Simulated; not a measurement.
# A ladder of settings on liquid 96GeO2-4CaO (mol %) at 2500 K (71 atoms), part 2 of 2

Aim: see how far forces, energy, pressure and gap of liquid 96GeO2-4CaO (mol %) at 2500 K (71 atoms) move when the settings change, and what each change costs. A setting counts as converged where the r.m.s. difference of forces stays under 1 % of the r.m.s. force.

Kohn-Sham DFT, PBE, PAW (set soft_2), plane waves.

The cell: 23 Ge, 1 Ca and 47 O. The network of bonds at the start is that of the classical potential that made the cell. Only the Γ point is sampled, in a cell whose shortest periodic width is 10 Å.

So far. Step 9 (Charge +1 (spin polarised)): Forces differ from the reference by 247 meV/Å r.m.s., 9.0 % of their size. The charged cell sits on a uniform background, and 2 levels, counted over both spins, are partly filled, with a moment of 0.99 μB; smearing, self-interaction or a start without moments can each leave the charge so. Step 10 (Functional PBEsol): Forces differ from the reference by 122 meV/Å r.m.s., 4.5 % of their size; the pressure by -3.6 GPa and the gap by -0.034 eV.

**11. The ladder side by side**

Each row is set against the plane-wave reference (Kohn-Sham DFT, PBE, PAW (set soft_2), plane waves; r.m.s. force component 2.73 eV/Å). Energies are set beside the reference only for runs with its functional, potentials and electron count. The program adds a Pulay correction for the finite basis to its stress, so pressure follows the cutoff otherwise than in a code without one. Times are for 4 threads of Intel Xeon 6975P-C (Granite Rapids), shared host. The reference's time includes Bader charges, ELF and grids, which some other runs skip.

```csv
run,"Δ force, r.m.s. (meV/Å)",share of r.m.s. force (%),Δ energy (meV/atom),Δ pressure (GPa),Δ gap (eV),cycles,time,host memory (GiB)
reference,-,-,-,-,-,11,2.6 min,1.6
own harder PAW set (930 eV),19.0,0.695,-,-0.149,0.0034,14,34 s,4.5
spin polarised §,0.015,6.0e-4,0,0,-1.0e-4,21,16 s,2.3
functional r2SCAN (500 eV),204,7.44,-,-5.64,0.453,10,20 s,3.2
dispersion D4 ‡,31.5,1.15,-,-1.48,0,11,8.5 s,1.5
functional RPBE,85.1,3.11,-,2.85,0.0612,11,8 s,1.6
cutoff 300 eV,85.5,3.13,340,0.617,-0.0271,10,5.2 s,1.1
charge +1 (spin polarised),247,9.04,-,-,-,28,27 s,2.5
functional PBEsol,122,4.46,-,-3.63,-0.0337,11,7.8 s,1.5
```

‡ The program warns that the dispersion model switches parameters near this geometry, so part of these differences may be an artefact. § No starting moments were typed, so this run doesn't test for magnetism.

**12. What the reference run shows**

The comparisons rest on this run, so its electronic structure is set out here.

Neighbours are counted within 2.27 Å (O-Ge), 3.22 Å (O-Ca).

Length of the force by element and coordination:

```csv
element,coordination,atoms,mean length of the force (eV/Å),spread,least,most
Ca,all,1,0.782,0,0.782,0.782
Ge,all,23,5.31,2.06,2.92,8.96
Ge,3,1,6.41,0,6.41,6.41
Ge,4,18,5.27,2.10,2.97,8.96
Ge,5,4,5.23,2.03,2.92,8.38
O,all,47,3.62,2.21,0.533,10.6
O,2,40,3.38,2.07,0.533,10.6
O,3,7,4.98,2.51,1.15,7.75
```

Löwdin charges by element and coordination (they lack the spilled electrons, 0.047 e an atom on average):

```
element  coordination  atoms  mean charge (e)  spread   least    most
     Ca           all      1             1.81       0    1.81    1.81
     Ge           all     23             1.58  0.0511    1.49    1.70
     Ge             3      1             1.62       0    1.62    1.62
     Ge             4     18             1.59  0.0455    1.52    1.70
     Ge             5      4             1.52  0.0305    1.49    1.56
      O           all     47           -0.742  0.0334  -0.812  -0.679
      O             2     40           -0.737  0.0282  -0.812  -0.685
      O             3      7           -0.773  0.0428  -0.808  -0.679
```

Bader charges by element and coordination:

```
element  coordination  atoms  mean Bader charge (e)  spread  least   most
     Ca           all      1                   1.67       0   1.67   1.67
     Ge           all     23                   2.42  0.0744   2.27   2.56
     Ge             3      1                   2.40       0   2.40   2.40
     Ge             4     18                   2.43  0.0734   2.28   2.56
     Ge             5      4                   2.38  0.0762   2.27   2.48
      O           all     47                  -1.22  0.0445  -1.30  -1.13
      O             2     40                  -1.22   0.044  -1.30  -1.13
      O             3      7                  -1.23  0.0445  -1.29  -1.16
```

States in the cell by windows of 1 eV, zero at the Fermi level; the larger projections on atomic orbitals stand beside the total:

```
from (eV)  to (eV)  total   O p  Ge p  Ge s   O s
      -18      -17   25.8   0.3   3.9   0.7  19.9
      -17      -16   12.4   0.1   1.5   0.2  10.3
      -16      -12    0.0   0.0   0.0   0.0   0.0
      -12      -11    4.0   2.3   0.2   1.2   0.2
      -11      -10    8.1   4.6   0.4   2.6   0.4
      -10       -9    9.0   5.3   0.6   2.4   0.6
       -9       -8   14.0   8.8   1.5   2.7   0.9
       -8       -7   11.9   7.9   1.8   1.5   0.6
       -7       -6   18.8  13.8   3.9   0.6   0.4
       -6       -5   27.2  20.3   5.1   0.6   0.8
       -5       -4   34.1  27.9   3.9   0.4   1.3
       -4       -3   39.9  35.4   2.4   0.3   1.1
       -3       -2   54.3  50.8   1.6   0.3   0.7
       -2       -1   48.0  45.8   1.0   0.2   0.4
       -1        0   12.6  12.2   0.2   0.0   0.1
        0        1    2.2   0.7   0.1   1.0   0.3
        1        2    5.3   1.8   0.6   2.2   0.6
        2        3   10.3   3.0   1.9   3.9   1.1
        3        4   11.6   2.2   2.5   2.7   1.0
        4        5   18.8   3.4   5.3   3.5   1.3
```

Between -26 and -18 eV lie 272 more states.

The levels nearest the highest filled one (over half full), pooled over k-points and spins:

| level less the highest filled one (eV) | occupation |
| --- | --- |
| -0.783 | 2 |
| -0.759 | 2 |
| -0.720 | 2 |
| -0.580 | 2 |
| -0.258 | 2 |
| 0 | 2.00 |
| 0.379 | 0.001 |
| 1.28 | 0 |
| 1.84 | 0 |
| 2.13 | 0 |
| 2.47 | 0 |
| 2.60 | 0 |

Valence density in the ab plane at fractional z = 0.696, with atoms of Ge and Ca and O within 0.2 Å of it. It is the smooth field of the valence electrons, not physical close to the nuclei.

Ten steps, logarithmic in the rise over the least value, from '0' (0 e/Å³) to '9' (30 e/Å³), each cell a mean:
```
00000000112488410000000000000
00000000122478421000000000000
11100000122233343200000000001
22210000011113566310000000011
33210000000012565310000000001
22210000000001343210000000001
12210000000000123321012221001
24531000000000013321124552101
46652000000001122211135653111
35542000000012332100023442111
22220000000013543100001111111
00000000011123432000000112211
00000000122343211000000134421
01221000123675211100000256531
13554200012564223321000135421
14665310011222245641000012110
14565200011001145642000000000
01332100000000124432000000000
00000000000000012464100000000
00000000000000113897310000000
00000000000001223685211000000
00000000000012432222111100000
00000000000013332110111100000
00000000001234321000000000000
```
Columns run along a (10.4 Å), rows up along b (10.4 Å). Atoms in or near the plane, at fractional coordinates: Ge at (0.63, 0.17), Ca at (0.10, 0.34), O at (0.58, 0.32), O at (0.53, 0.82), O at (0.80, 0.64), O at (0.07, 0.63).

ELF in the ab plane at fractional z = 0.696, with atoms of Ge and Ca and O within 0.2 Å of it. It is the smooth field of the valence electrons, not physical close to the nuclei.

Ten even steps from '0' (0.00) to '9' (0.86), each cell a mean:
```
00000014554200121000000000000
22210025775200233210000000001
33320015776323688851000000012
43321002564126868972000000013
32221000121038967862000000012
22221000000026887532124531012
45653100000001333222368996102
78897300000001122222589898313
86599510000135553222588688315
88899500000158987421378885214
57886100221149998610134422112
12331002553236998410001135532
10000013664212442000002688974
01564102343101212331005997885
17999500112111368996103899983
49999710122222598898301589851
49999612443212687687300134420
16897202553101478864210000000
01231002331000123312210000000
00000000000013322000221100000
00000000000157874101222221000
00000000000268986322113431000
00000000000147886211113321000
00000001222223554100012210000
```
Columns run along a (10.4 Å), rows up along b (10.4 Å). Atoms in or near the plane, at fractional coordinates: Ge at (0.63, 0.17), Ca at (0.10, 0.34), O at (0.58, 0.32), O at (0.53, 0.82), O at (0.80, 0.64), O at (0.07, 0.63).

Mean Löwdin charges: Ca +1.81, Ge +1.58, O -0.74 e (they miss 0.54 % of the electrons, so they add up to more than the cell's charge). Mean Bader charges: Ca +1.67, Ge +2.42, O -1.22 e. Just under the Fermi level the largest share is O p (97 % of the projected weight), just over it Ge s (46 % of the projected weight).

**13. Distances and neighbours**

These statistics describe the geometry on which the runs were made.

Density 3.67 g/cm³, 15.69 Å³ an atom.

Pair distribution functions g(r), in bins of 0.2 Å:

```csv
r (Å),total,O-O,O-Ge,O-Ca,Ge-Ge,Ge-Ca,Ca-Ca
1.50,0.29,0.00,0.67,0.00,0.00,0.00,0.00
1.70,3.35,0.00,7.81,0.00,0.00,0.00,0.00
1.90,1.27,0.00,2.96,0.00,0.00,0.00,0.00
2.10,0.37,0.00,0.86,0.00,0.00,0.00,0.00
2.30,0.20,0.22,0.16,1.67,0.00,0.00,0.00
2.50,0.70,1.33,0.14,3.03,0.00,0.00,0.00
2.70,1.20,2.58,0.11,1.27,0.00,0.00,0.00
2.90,1.01,1.98,0.10,1.14,0.77,0.00,0.00
3.10,0.92,1.39,0.17,1.03,1.89,2.10,0.00
3.30,0.93,0.99,0.56,0.00,2.31,1.69,0.00
3.50,0.86,0.72,0.60,1.56,2.20,3.20,0.00
3.70,0.73,0.61,0.86,0.00,0.75,1.35,0.00
3.90,0.72,0.40,1.14,0.59,0.33,1.22,0.00
4.10,1.12,0.91,1.59,1.11,0.10,1.16,0.00
4.30,1.16,0.76,1.75,0.52,0.63,0.00,0.00
4.50,1.24,0.81,1.70,2.33,1.08,0.00,0.00
4.70,1.02,0.93,1.19,0.42,0.84,0.88,0.00
4.90,0.95,1.04,0.82,1.54,1.04,0.80,0.00
5.10,1.04,1.25,0.72,2.19,1.36,0.73,0.00
```

Bonds by pair of elements; cutoffs follow the first minimum of g(r), held within bounds set by covalent radii, and pairs that aren't listed don't count as bonded:

| pair A-B | cutoff (Å) | bonds | mean length (Å) | spread (Å) | shortest (Å) | B about A | A about B |
| --- | --- | --- | --- | --- | --- | --- | --- |
| O-Ge | 2.27 | 95 | 1.79 | 0.147 | 1.52 | 2.02 | 4.13 |
| O-Ca | 3.22 | 6 | 2.67 | 0.231 | 2.40 | 0.128 | 6 |

How many atoms have how many bonded neighbours:

```
element  mean   2  3   4  5  6
     Ca     6   0  0   0  0  1
     Ge  4.13   0  1  18  4  0
      O  2.15  40  7   0  0  0
```

Bond angles, per cent of each kind in bins of 5°:

```csv
angle (°),O-Ge-O,Ge-O-Ge,O-Ca-O,Ca-O-Ge
55–60,0.0,0.0,20.0,0.0
60–65,0.0,0.0,6.7,0.0
65–70,0.7,0.0,13.3,0.0
70–75,1.3,0.0,0.0,8.3
75–80,0.7,0.0,0.0,0.0
80–85,4.0,0.0,0.0,8.3
85–90,5.3,0.0,0.0,8.3
90–95,7.3,0.0,6.7,8.3
95–100,9.9,4.1,13.3,8.3
100–105,14.6,2.0,13.3,8.3
105–110,16.6,0.0,0.0,16.7
110–115,13.2,0.0,6.7,8.3
115–120,9.3,6.1,0.0,0.0
120–125,5.3,4.1,6.7,8.3
125–130,2.0,14.3,0.0,0.0
130–135,0.7,16.3,0.0,8.3
135–140,3.3,4.1,0.0,0.0
140–145,0.0,4.1,0.0,0.0
145–150,2.0,10.2,0.0,0.0
150–155,0.7,8.2,0.0,0.0
155–160,2.0,14.3,13.3,8.3
160–165,1.3,2.0,0.0,0.0
165–170,0.0,0.0,0.0,0.0
170–175,0.0,6.1,0.0,0.0
175–180,0.0,4.1,0.0,0.0
```

Bond angles (no mean is given where the spread exceeds 20°):

| angle | count | mean (°) | spread (°) |
| --- | --- | --- | --- |
| O-Ge-O | 151 | 108 | 17.4 |
| Ge-O-Ge | 49 | 141 | 19.3 |
| O-Ca-O | 15 | - | - |
| Ca-O-Ge | 12 | - | - |

Oxygen atoms by the number of network formers (Si, P, Ge, B, Al, As, Ga) bound to them:

```
network formers bound to O  O atoms  per cent
                         0        0         0
                         1        0         0
                         2       46      97.9
                         3        1       2.1
```

Network units: each former by its oxygen neighbours and how many of them bridge to another former:

```
former  O neighbours  bridging O  atoms
    Ge             3           3      1
    Ge             4           4     18
    Ge             5           5      4
```

Bond length by coordination (bonds to H left out):

```
element  coordination  atoms  mean bond length (Å)
     Ge             3      1                  1.65
     Ge             4     18                  1.76
     Ge             5      4                  1.90
      O             2     40                  1.78
      O             3      7                  2.07
```

Rings of the network by King's shortest-path rule, up to 12 atoms, one path for each pair of neighbours; H, halogens, alkali and alkaline-earth atoms are left out, and the last column divides by all other atoms, bonded or not:

| ring size (atoms) | rings | per network atom |
| --- | --- | --- |
| 4 | 1 | 0.014 |
| 6 | 2 | 0.029 |
| 8 | 2 | 0.029 |
| 10 | 17 | 0.243 |
| 12 | 15 | 0.214 |

With the cutoffs above, all Ca atoms have 6, 78 % of Ge atoms have 4 and 85 % of O atoms have 2 bonded neighbours. The O-Ge-O angle averages 108° with a spread of 17°. 98 % of the oxygens bridge two formers (Ge) and 0 % are non-bridging; 2 % join three. The commonest Ge unit has 4 oxygens, 4 of them shared with other formers (18 of 23 atoms). Rings of 10 atoms are the most common (46 % of those counted); sizes run from 4 to 12, where the search stops.

A closer look about Ca24, the only Ca atom: 13 atoms, nearest first, numbered in the order of the input, with positions taken from that point.

```csv
atom,x,y,z,distance (Å),bonds,Löwdin charge (e),Fx,Fy,Fz (eV/Å)
Ca24,0.00,0.00,0.00,0.00,6,1.81,-0.41,0.66,0.10
O28,-0.91,1.13,-1.91,2.40,3,-0.79,2.16,-5.52,-3.72
O58,2.19,-0.28,-1.04,2.44,3,-0.81,-2.64,-2.28,1.86
O57,-2.37,0.92,0.33,2.56,3,-0.81,1.33,-0.99,-0.57
O35,0.77,-0.26,2.60,2.72,3,-0.81,-4.55,-3.61,-1.21
O51,2.39,1.30,0.95,2.88,3,-0.78,-4.70,0.41,5.56
O70,-0.38,3.01,0.04,3.04,3,-0.75,-0.71,0.62,0.66
Ge20,-1.72,2.26,-1.10,3.04,5,1.50,-2.35,3.05,7.45
Ge8,3.27,0.82,-0.32,3.39,4,1.62,4.75,-3.19,-3.15
Ge7,1.97,0.78,2.70,3.43,4,1.59,6.83,5.71,0.45
O65,-1.86,-1.74,2.33,3.45,2,-0.73,0.01,-0.93,-0.70
Ge19,2.10,-0.74,-2.72,3.51,5,1.56,3.97,-3.42,-1.49
O29,0.80,-0.07,-3.45,3.55,2,-0.73,-4.91,2.14,-2.60
```

The column of bonds counts only the pairs O-Ge within 2.27 Å, O-Ca within 3.22 Å; other neighbours, such as metal atoms beside each other in a compound, aren't counted, and periodic images can show an atom twice.

**14. Outcome**

* free energy per atom: -1792.0871 eV/atom
* pressure: 6.61 GPa
* r.m.s. force component: 2.735 eV/Å
* gap (highest filled to lowest empty level): 0.3785 eV
* wall time of the 9 DFT runs: 4.7 min

**Reading.** No finished run tests a higher cutoff or a denser k-mesh on its own, so convergence there is open. Of the numerical variants, cutoff 300 eV (3.1 %) lies over 1 %. Dispersion D4 (1.2 %) is in doubt, since the dispersion model switches parameters near this geometry. Among the changes of functional, dispersion, potentials or spin set against this reference that can be judged, functional r2SCAN (500 eV) moves the forces most, by 204 meV/Å r.m.s. (7.4 %). Left aside here: spin polarised (0.015 meV/Å) and dispersion D4 (31 meV/Å).

In the run with charge +1 (spin polarised): the cell holds a total moment of 0.990 μB. In the reference run: filled and empty levels are parted by 0.379 eV (at Γ alone); a semilocal functional tends to put such gaps too low. In a disordered cell it changes from sample to sample and from frame to frame. With the cutoffs above, all Ca atoms have 6, 78 % of Ge atoms have 4 and 85 % of O atoms have 2 bonded neighbours. 98 % of the oxygens bridge two formers (Ge) and 0 % are non-bridging; 2 % join three.

What to keep in mind: In the spin-polarised runs the search for a state of lower energy was switched off. The force components of 2.7 eV/Å r.m.s. come partly from thermal motion and partly from the difference between the classical potential and DFT. The stress is far from hydrostatic: its diagonal is 3.9, 8.1, 7.8 GPa, compression counted positive. The pressure of 6.6 GPa is that of one thermal frame, in which the classical model's bond lengths enter as well as the volume, without the kinetic term. Charged cells carry a uniform neutralising background, with no correction for images.

[Logs are printed without paths, hosts, clocks, repeated set-up lines and the standing remarks that a program may print on its own settings, such as how far it seeks lower states.]

[Hosts, paths, dates, database ids (printed as entryN), source tags and the programs' standing remarks are cut or masked in the printed files.]
